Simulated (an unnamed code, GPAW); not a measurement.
# Geometry or basis: what sets the conductance of an Ir chain with an Ag atom bridging one bond, part 2 of 4

Aim: the conductance of an Ir chain with an Ag atom bridging one bond after relaxation, and whether geometry, basis or functional moves it most.

GPAW 26.7.0 and the unnamed code; unnamed-code plane waves; relaxation of the junction with the lead ends held (the session's first sound run).

So far. Step 2 (Relaxing the atoms): The relaxation lowered the energy of the cell by 0.652 eV.

### Step 3. Plane waves, PBE

Plane waves give the reference curve, free of the bias of atom-centred orbitals.

This step: unnamed-code plane waves; Landauer transmission by layers, zero bias (unnamed code).

Contents of input.yaml:

```yaml
crystal:
  lattice:
    - [9.0, 0.0, 0.0]
    - [0.0, 9.0, 0.0]
    - [0.0, 0.0, 37.0]
  atoms:
    - { symbol: Ir, position: [0.5, 0.5, 0.0310810811] }
    - { symbol: Ir, position: [0.5, 0.5, 0.0932432432] }
    - { symbol: Ir, position: [0.5, 0.5, 0.1554054054] }
    - { symbol: Ir, position: [0.5, 0.5, 0.2175675676] }
    - { symbol: Ir, position: [0.5, 0.5, 0.2797297297] }
    - { symbol: Ir, position: [0.5, 0.5, 0.3418918919] }
    - { symbol: Ir, position: [0.5178051443, 0.4484294556, 0.4058144075] }
    - { symbol: Ir, position: [0.5006659547, 0.5352768549, 0.4669138725] }
    - { symbol: Ag, position: [0.7621408232, 0.5254140107, 0.4996798151] }
    - { symbol: Ir, position: [0.5080789769, 0.4670974681, 0.5330691225] }
    - { symbol: Ir, position: [0.5055723515, 0.554680075, 0.5942261056] }
    - { symbol: Ir, position: [0.5, 0.5, 0.6581081081] }
    - { symbol: Ir, position: [0.5, 0.5, 0.7202702703] }
    - { symbol: Ir, position: [0.5, 0.5, 0.7824324324] }
    - { symbol: Ir, position: [0.5, 0.5, 0.8445945946] }
    - { symbol: Ir, position: [0.5, 0.5, 0.9067567568] }
    - { symbol: Ir, position: [0.5, 0.5, 0.9689189189] }
kpoints:
  mp_grid: { grid: [1, 1, 2] }
hamiltonian:
  xc: pbe
scf:
  occupations: { method: fermi_dirac, width: 0.1 }
output:
  transmission:
    leads: [[0, 1]]
    e_range: [-2, 2]
    de: 0.025
    kmesh: [1, 1]
    reduced_basis: true
  write_potential: true
  write_density: true
  volumetric_format: npy
  elf: true
```

Command:

```console
> dft run input.yaml --threads 4 --pin off --max-ram 8192MiB --backend cpu --events-out ev --progress --plain --runs-dir out
```

Numbers of over 12 decimals in the logs are rounded to 6 here.

Log:

```text
[...]
Crystal: 17 atoms, lattice volume = 2997.000 Å³
Basis set: ecut = 420 eV, 58559 PW (Γ)
Bands: 175, of which v1, the nominal top of the filled ones, is band 146 counted from 1 (145 counted from 0)
Symmetry: 1 space group operations
[...]
k-points: 2
[...]
SCF iter   1: F=—  HF=-198495.078386 eV  |F-HF|=—  |Δ(HF+E_count)|=         —  Δρ=1.28e-2  dr2=5.80e1  ethr=1.77e-3  ⟨swp⟩=6.5  Hψ=1286  notcnv=0  defer=3
[...]
SCF iter  11: F=-198494.626773 eV  HF=-198494.626773 eV  |F-HF|=4.91e-8  |Δ(HF+E_count)|=   1.93e-8  Δρ=1.12e-6  dr2=6.84e-8  ethr=3.44e-11  ⟨swp⟩=15.0  Hψ=999  notcnv=0
SCF 1 converged in 11 iterations: F = -198494.626773 eV  dr2 = 6.84e-8
[...]
transmission: 46 of 276 steps passed
transmission: 92 of 276 steps passed
[...]
transmission: 276 of 276 steps passed
WARN: The output density's exchange-correlation potential varies sharply where the density is thin. Do not read a vacuum level from v_tot or v_xc, or from such a field of the output density. On a cell that repeats whose density bears no net charge and no dipole along the vacuum's axis use v_es (v_loc + v_h of the components); under efield.dipole_correction with no amplitude use v_es + v_field, which holds any externa [...]
SCF converged after 11 iterations
Free energy (F): -198494.626773 eV
[...]
Internal energy: -198493.011622 eV  (E = F + TS)
E sigma→0 (E₀):  -198493.819198 eV
Entropy (-TS):   -1.615151 eV (-95.009 meV/atom)
Fermi energy:    -3.158713 eV
[...]
--- Band table (eV) ---
  k-point 0: bands = [... 142 lower, -3.2125, -3.2030, -3.1865, -3.1408, -3.1317, -3.1139, -3.0975, -3.0017, ... 25 higher]
  k-point 1: bands = [... 142 lower, -3.2675, -3.2428, -3.2057, -3.1933, -3.1452, -3.1380, -3.1208, -3.0906, ... 25 higher]
--- Transmission ---
  basis      : 717 plane waves across, 46 finite elements along
  points     : 1, standing for a mesh of 1 x 1
  filling    : by the input's occupations and mesh, since the crystals that have channels conduct as metals do. If one of these is a semiconductor, that mesh has misplaced its level
  energies   : 161 from -2.000000 to 2.000000 eV about the Fermi level, 0.025000 eV apart; the leads are filled to 0.000000 eV, and channels, transmission and decay are at 0.000000 eV
  crystal 0  : Ir1, at the sites [0, 1], period 2.3000 Å, over 27.60 Å; its Hamiltonian steps by up to 4.8 meV
    offset         : up to 0.0000 Å between an atom of the period and one for which it stands
    filled         : 8.0 meV over the level at which it is neutral
    channels       : 6.000000e0 a spin
    conductance    : 5.5302e14 S/m² at 300 K; may be off by some 0.0 % by where its bands' edges are placed, 0.9 % from the distance to neutral
  junction   : crystal 0 to crystal 0, 0.70 to 35.40 Å
    transmission   : 3.218253e0 a spin
    error estimate : 1.690591e-3 a spin from the reduction of the transverse basis, at the most 5.732781e-3 at -0.975000 eV
    conductance    : 3.0179e14 S/m² at 300 K (3.0113e14 on every other energy)
    error estimate : 0.2 % from the energy spacing and 0.0 % from band edges of the leads and from resonances (wavevectors taken as independent; lower de), 0.1 % from the reduction of the transverse basis, 1.2 % from the steps of its leads' Hamiltonians or their offsets (lay more layers), 1.0 % from the distance to neutral
    resistance     : 1.5053e-3 Ω µm² beyond half of each lead's own
```

Wall time 78 s (4 threads of Intel Xeon Platinum 8375C at 2.90GHz (Ice Lake), shared host); peak memory 4.8 GiB.

Reading the cycles: dr2 is the Hartree energy of the density residual (eV), the measure of convergence; HF is the Harris–Foulkes estimate of the energy, which meets the free energy F at convergence.

Numbers from this step:

| Item | Value |
| --- | --- |
| lead level | 0 eV from the Fermi level |
| transmission at the Fermi level (one spin) | 3.218 |
| open channels of the lead at the Fermi level (one spin) | 6 |
| step of the potential along the lead | 4.8 meV |
| offset of the lead | 0 Å |
| filling of the lead less its bulk value, in size | 8 meV |
| conductance | 3.155 G₀ |

One spin. The transmission, zone mean by energy, zero at the Fermi level:

```csv
energy (eV),"transmission, zone mean"
-2.000,1.71
-1.800,2.15
-1.600,2.43
-1.400,2.82
-1.200,3.17
-1.000,3.97
-0.800,4.84
-0.650,5.07
-0.600,5.03
-0.400,4.35
-0.200,3.63
0.000,3.22
0.200,2.21
0.400,2.12
0.600,2.00
0.800,1.72
1.000,1.60
1.200,1.69
1.400,1.24
1.600,1.01
1.800,1.00
2.000,1.00
```

One spin. The open channels, zone mean by energy, zero at the Fermi level:

```csv
energy (eV),"open channels, zone mean"
-2.000,3
-1.800,4
-1.600,4
-1.400,6
-1.200,6
-1.000,6
-0.800,6
-0.600,6
-0.400,6
-0.200,6
0.000,6
0.200,4
0.400,4
0.600,4
0.800,4
1.000,3
1.200,3
1.400,3
1.600,3
1.800,3
2.000,3
```

Crystal 0, spin -, k parallel (0, 0); distinct values, listed up to 1.5 1/Å. Table of Im kz of the slowest decaying states by energy, zero at the Fermi level:

```csv
energy (eV),decay 1 (Å⁻¹),decay 2 (Å⁻¹),decay 3 (Å⁻¹),decay 4 (Å⁻¹)
-2.000,0.0488,0.549,0.550,1.33
-1.800,0.446,0.446,1.31,1.31
-1.600,0.301,0.302,1.29,1.29
-1.400,1.27,1.27,1.33,1.44
-1.200,1.25,1.25,1.31,1.42
-1.000,1.23,1.23,1.29,1.41
-0.800,1.21,1.21,1.27,1.39
-0.600,1.19,1.19,1.25,1.37
-0.400,1.17,1.17,1.23,1.35
-0.200,1.14,1.14,1.21,1.33
0.000,1.12,1.12,1.18,1.31
0.200,0.246,0.246,1.10,1.10
0.400,0.369,0.369,1.07,1.07
0.600,0.451,0.451,1.05,1.05
0.800,0.515,0.515,1.03,1.03
1.000,0.0955,0.567,0.567,1.00
1.200,0.197,0.610,0.610,0.975
1.400,0.258,0.648,0.949,0.950
1.600,0.303,0.680,0.923,0.923
1.800,0.340,0.709,0.709,0.897
2.000,0.370,0.735,0.735,0.870
```

Crystal 0, spin -, k parallel (0, 0). Table of Re kz of states that move upwards by energy, zero at the Fermi level:

```csv
energy (eV),channel 1 (Å⁻¹),channel 2 (Å⁻¹),channel 3 (Å⁻¹),channel 4 (Å⁻¹),channel 5 (Å⁻¹),channel 6 (Å⁻¹)
-2.000,-0.681,-0.680,0.708,-,-,-
-1.800,-0.648,-0.648,0.257,0.724,-,-
-1.600,-0.616,-0.616,0.368,0.741,-,-
-1.400,-0.585,-0.585,0.154,0.155,0.454,0.759
-1.200,-0.555,-0.555,0.382,0.383,0.526,0.777
-1.000,-0.525,-0.525,0.528,0.529,0.590,0.796
-0.800,-0.495,-0.495,0.647,0.653,0.653,0.817
-0.600,-0.466,-0.466,0.698,0.769,0.770,0.841
-0.400,-0.437,-0.437,0.741,0.871,0.888,0.888
-0.200,-0.409,-0.408,0.777,0.907,1.02,1.02
0.000,-0.380,-0.380,0.806,0.951,1.21,1.21
0.200,-0.351,-0.351,0.829,1.00,-,-
0.400,-0.322,-0.322,0.850,1.06,-,-
0.600,-0.293,-0.293,0.868,1.13,-,-
0.800,-0.263,-0.263,0.885,1.21,-,-
1.000,-0.233,-0.233,0.902,-,-,-
1.200,-0.202,-0.202,0.918,-,-,-
1.400,-0.170,-0.170,0.934,-,-,-
1.600,-0.136,-0.135,0.949,-,-,-
1.800,-0.0981,-0.0977,0.964,-,-,-
2.000,-0.0502,-0.0496,0.979,-,-,-
```

The electrostatic potential energy of an electron (with the applied field's), less the Fermi level, planar mean oscillates, so the rows of the table below give means over windows of 2.29 Å about each position, cut where the curve ends. Its first 14 maxima inside the range that stand out by 2 % of the span (Å: eV): 2.4: 5.27, 4.6: 5.27, 7.0: 5.25, 9.2: 5.24, 11.5: 5.20, 13.8: 5.10, 16.1: 4.74, 18.6: 3.07, 20.9: 4.74, 23.2: 5.10, 25.5: 5.20, 27.8: 5.24, 30.0: 5.25, 32.4: 5.27. Its first 14 minima: 1.2: 3.45, 3.4: 3.45, 5.8: 3.44, 8.0: 3.43, 10.4: 3.39, 12.7: 3.33, 15.1: 3.16, 17.5: 2.57, 19.5: 2.59, 21.9: 3.16, 24.3: 3.33, 26.6: 3.39, 29.0: 3.44, 31.2: 3.44.

Table of electrostatic potential energy of an electron (with the applied field's), less the Fermi level, planar mean by z; means over each step:

```csv
z (Å),"electrostatic potential energy of an electron (with the applied field's), less the Fermi level, planar mean (eV)"
1.15,4.35
3.44,4.35
5.72,4.34
8.02,4.33
10.30,4.29
12.59,4.22
14.88,4.05
17.18,3.32
19.46,3.09
21.75,3.99
24.04,4.21
26.34,4.29
28.62,4.33
30.91,4.34
33.21,4.35
35.50,4.35
```

The valence density, planar mean oscillates, so the rows of the table below give means over windows of 2.29 Å about each position, cut where the curve ends. Its first 14 maxima inside the range that stand out by 2 % of the span (Å: e/Å³): 1.2: 0.179, 3.4: 0.179, 5.8: 0.179, 8.0: 0.178, 10.4: 0.180, 12.6: 0.178, 14.9: 0.178, 17.3: 0.186, 18.5: 0.256, 19.7: 0.186, 22.1: 0.178, 24.4: 0.178, 26.6: 0.180, 29.0: 0.178. Its first 14 minima: 2.4: 0.0282, 4.6: 0.0277, 7.0: 0.0279, 9.2: 0.0278, 11.5: 0.0281, 13.8: 0.0254, 16.1: 0.0284, 17.9: 0.139, 19.1: 0.132, 20.9: 0.0284, 23.2: 0.0254, 25.5: 0.0281, 27.8: 0.0278, 30.0: 0.0279.

The valence density, planar mean by z; means over each step:

z (Å), valence density, planar mean (e/Å³) and a bar from the least value:
```
     1.15      0.092 
     3.44      0.092 
     5.72      0.092 
     8.02      0.092 
    10.30      0.092 
    12.59      0.091 
    14.88      0.092 
    17.18      0.126 ################
    19.46      0.157 ##############################
    21.75      0.092 #
    24.04      0.091 
    26.34      0.091 
    28.62      0.092 
    30.91      0.091 
    33.21      0.092 
    35.50      0.091
```

ELF in the ca plane at fractional y = 0.535, with atoms of Ir and Ag within 0.2 Å of it. It is the smooth field of the valence electrons, not physical close to the nuclei.

Ten even steps from '0' (0.00) to '9' (0.79), each cell a mean:
```
00000000000000000000000000000000000000000000
00000000000000000000000000000000000000000000
00000000000000000000011221100000000000000000
00000000000000000000123554211000000000000000
00000000000000000001136886421000000000000000
11110011110011110001236997521100011110011110
22221122221122221112235786322111222221122221
33333333332333332233323443223322333333333333
34334433333444433433433222344443344444334334
45544445543444444434653343444443466444355444
68754457863445654447876344676444788644578644
77864478774445664457667445787545867744687754
78864468874444554447777444676444778644688744
57644446753444445435774344454444576444467544
34434434433344445422443344443444444344344444
33333333332333333322222233332333343333333333
22222222221112222111111111111122233222222222
11111111111001111000110000000011111111111111
00000000000000000000000000000000000000000000
00000000000000000000000000000000000000000000
00000000000000000000000000000000000000000000
00000000000000000000000000000000000000000000
00000000000000000000000000000000000000000000
00000000000000000000000000000000000000000000
```
Columns run along c (16.0 Å, from fractional 0.27 to 0.70 of the cell), rows up along a (9.0 Å). Atoms in or near the plane, at fractional coordinates: Ir at (0.47, 0.50), Ag at (0.50, 0.76), Ir at (0.59, 0.51).

Electrostatic potential energy in the ca plane at fractional y = 0.535, with atoms of Ir and Ag within 0.2 Å of it. With pseudopotentials it is smooth inside the atoms' cores, unlike the true potential.

Values in eV, 13 rows by 16 columns, each cell a mean:
```
  3   3   3   2   2   2   2   0  -1   0   1   2   2   2   2   3
  3   3   3   2   2   2   1  -1 -12  -7   1   2   2   2   2   3
  3   3   3   2   2   2   2  -5 -37 -23   0   2   2   2   2   3
  2   2   2   2   2   2   2  -4 -34 -21   1   2   2   2   2   2
 -3  -1  -2  -2   0  -2   0  -5 -10  -6  -1  -2  -5   0  -3   0
-39 -16 -31 -27  -7 -19 -11 -45 -16 -19 -20 -22 -43 -11 -39 -16
-56 -29 -47 -42 -10 -24 -19 -57 -27 -29 -31 -33 -56 -20 -56 -29
-26 -10 -20 -17  -1  -4  -6 -31  -9  -7  -8 -10 -24  -6 -26 -10
  0   1   0   0   2   2   1  -2   1   1   1   1   0   1   0   1
  2   2   2   2   2   2   2   2   2   2   2   2   2   2   2   2
  3   3   3   2   2   2   2   2   2   2   2   2   2   2   3   3
  3   3   3   2   2   2   2   2   1   1   2   2   2   2   2   3
  3   3   3   2   2   2   2   1   1   1   1   2   2   2   2   3
```
Columns run along c (16.0 Å, from fractional 0.27 to 0.70 of the cell; values clipped at the 3rd and 97th percentile), rows up along a (9.0 Å). Atoms in or near the plane, at fractional coordinates: Ir at (0.47, 0.50), Ag at (0.50, 0.76), Ir at (0.59, 0.51).

Valence density in the ca plane at fractional y = 0.535, with atoms of Ir and Ag within 0.2 Å of it. It is the smooth field of the valence electrons, not physical close to the nuclei.

Ten steps, logarithmic in the rise over the least value, from '0' (0 e/Å³) to '9' (17 e/Å³), each cell a mean:
```
00000000000000000000000000000000000000000000
00000000000000000000000000000000000000000000
00000000000000000000001221000000000000000000
00000000000000000000014664200000000000000000
00000000000000000000136897410000000000000000
00000000000000000000137998510000000000000000
00000000000000000000136887410000000000000000
00000000000000000001123554211000000000000000
12111112211111111112222222221111222111112111
34432234432123332224553222343222455322344322
67753357763234543346775323565334677533577643
78864468874234553357887434676435788643688753
68763367764223443347886323565434787633578743
56542246642122222235664222343223565422456532
23321123321111111112332111121111232211223211
11110011110000000000110000000000111000011100
00000000000000000000000000000000000000000000
00000000000000000000000000000000000000000000
00000000000000000000000000000000000000000000
00000000000000000000000000000000000000000000
00000000000000000000000000000000000000000000
00000000000000000000000000000000000000000000
00000000000000000000000000000000000000000000
00000000000000000000000000000000000000000000
```
Columns run along c (16.0 Å, from fractional 0.27 to 0.70 of the cell), rows up along a (9.0 Å). Atoms in or near the plane, at fractional coordinates: Ir at (0.47, 0.50), Ag at (0.50, 0.76), Ir at (0.59, 0.51).

T at the Fermi level is 3.22 of 6 open channels a spin, without spin-orbit coupling, which is large for these atoms.

(Part 2 of 4 ends here.)

[Logs are printed without paths, hosts, clocks, repeated set-up lines and the standing remarks that a program may print on its own settings, such as how far it seeks lower states.]

[Hosts, paths, dates, database ids (printed as entryN), source tags and the programs' standing remarks are cut or masked in the printed files.]
